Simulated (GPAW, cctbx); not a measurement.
## By hand: from a DFT structure factor to an extinction distance in GaCuSe2

GaCuSe2, I-42d (no. 122), a = 5.7067 Å, b = 5.7067 Å, c = 11.2599 Å, α = 90.00°, β = 90.00°, γ = 90.00°.

| atom | mult. | x | y | z |
| --- | --- | --- | --- | --- |
| Se1 | 8 | 0.7437 | 1/4 | 1/8 |
| Ga1 | 4 | 0 | 1/2 | 1/4 |
| Cu1 | 4 | 1/2 | 0 | 1/4 |

The structure was built from the chalcopyrite structure type, with a starting volume within about 10 % of a database entry's, and then relaxed; it need not be the stable form.

A DFT run (GPAW, PBE, 450 eV, 4×4×4 k-points, Fermi–Dirac width 0.05 eV) gives the static X-ray structure factor of 200 as 24.405 e for the conventional cell; superposed free atoms give 23.391 e. **Problem.** Find the Fourier component V of the crystal potential and the two-beam extinction distance at 80 kV in both cases.

**1. Geometry**

The cell volume is Ω = 366.69 Å³ and d(200) = 2.8533 Å, so g = 1/d = 0.3505 Å⁻¹.

**2. The nuclei**

Electrons feel nuclei as well as electrons, so the nuclear charges are summed with the same phases.

Phase sums Σ exp(2πi h·x), turned so that the total is real and positive: Se +7.987, Ga -4.000, Cu -4.000. Then F_Z = 34 × (+7.987) + 31 × (-4.000) + 29 × (-4.000) = 31.57 e. The electron term has the same sign for this reflection.

**3. Mott–Bethe**

Poisson's equation, term by term, gives V = (e/4πε₀)(F_Z − F)/(πΩg²), with e/4πε₀ = 14.3996 V Å.

The prefactor is 14.3996 × 2.8533²/(π × 366.69) = 0.10176 V per electron. Free atoms: (31.57 − 23.391) × 0.10176 = 0.833 V. Crystal: (31.57 − 24.405) × 0.10176 = 0.729 V. F changes by +4.34 % and V by -12.4 %: the same 1.01 e is measured against F_Z − F = 8.2 e in place of F = 23.4 e.

**4. Extinction distance**

In the two-beam case ξ = 1/(λU) with U = 2γm₀eV/h², that is ξ = 150.41 V Å²/(γλV).

At 80 kV, λ = 0.04176 Å and γ = 1.1566. Free atoms: ξ = 3741 Å. Crystal: ξ = 4270 Å. The thickness fringes go as sin²(πt/ξ), so the two patterns slip by a quarter of a period when t|1/ξ₁ − 1/ξ₀| = 1/4, at t ≈ 755 nm. Thermal motion, absorption and many-beam coupling, left out here, change a real pattern.

**5. Answer**

V(200) is 0.73 V against 0.83 V, and ξ is 4270 against 3741 Å. Limits: static atoms, two beams.

Run times and hardware (GaCuSe2), on shared hosts:

| program | run | level | atoms | k-mesh | cutoff | hardware | wall time |
| --- | --- | --- | --- | --- | --- | --- | --- |
| GPAW | relaxation | PBE | 8 | 3×3×3 | 570 eV | 4 MPI ranks of Intel Xeon Platinum 8488C (Sapphire Rapids) | 49 s |
| GPAW | SCF and density | PBE | 8 | 4×4×4 | 450 eV | 4 MPI ranks of Intel Xeon Platinum 8488C (Sapphire Rapids) | 20 s |
| cctbx | structure factors | – | – | – | – | 1 thread of Intel Xeon Platinum 8488C (Sapphire Rapids) | 0.27 s |

Each time is that of one step. Some steps read the files of earlier runs, which need not all be listed here.
